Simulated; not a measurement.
Entries from a set of simulations; values are calculated unless marked as measured.

```json
{"subject": "Slab bands of 1 layer of Pb on Ag(111)", "lattice_ang": [[2.8921, 0.0, 0.0], [1.446, 2.5046, 0.0], [0.0, 0.0, 36.8909]], "atoms": [["Ag", 0.3333, 0.3333, 0.2502], ["Ag", 0.6667, 0.6667, 0.311], ["Ag", 0.0, 0.0, 0.372], ["Ag", 0.3333, 0.3333, 0.436], ["Ag", 0.6667, 0.6667, 0.5], ["Ag", 0.0, 0.0, 0.564], ["Ag", 0.3333, 0.3333, 0.6254], ["Ag", 0.6667, 0.6667, 0.6869], ["Pb", 0.0, 1.0, 0.7573]], "method": "plane-wave DFT, LDA, built-in PAW (and 2 further levels or steps)", "program": "unnamed code", "settings_of_one_run": "cutoff 420 eV, 18×18×1 k-mesh, Fermi-Dirac occupations, smearing width 0.05 eV, surface 1 layer of Pb on Ag(111), PAW set soft 2", "cost": "5 runs, 30 min in all on 4 threads of Arm Neoverse V1, shared host (the runs of this entry)", "notes": "The program’s warnings: xc potential rough in thin density. The in-plane lattice is held at a typed value, so part of the relaxation answers the strain against the functional’s own lattice constant. Image-potential states are missing at this level, since the potential falls off too fast in the vacuum.", "results": {"work_function_upper_face": "3.70 eV", "work_function_lower_face": "4.76 eV", "largest_split_over_2k_that_stays_linear_in_k": "0.0617 eV Å", "level_with_weight_on_the_outer_layers_nearest_the_fermi_level_at_k": "-1.79 eV", "level_with_weight_on_the_outer_layers_nearest_the_fermi_level_at_m": "-0.474 eV"}}
```

[Logs are printed without paths, hosts, clocks, repeated set-up lines and the standing remarks that a program may print on its own settings, such as how far it seeks lower states.]

[Hosts, paths, dates, database ids (printed as entryN), source tags and the programs' standing remarks are cut or masked in the printed files.]

[Maps of the electrostatic potential energy from the program leave out the sawtooth potential of an applied field or a dipole correction, so their vacuum need not be flat; planar profiles and work functions include it.]
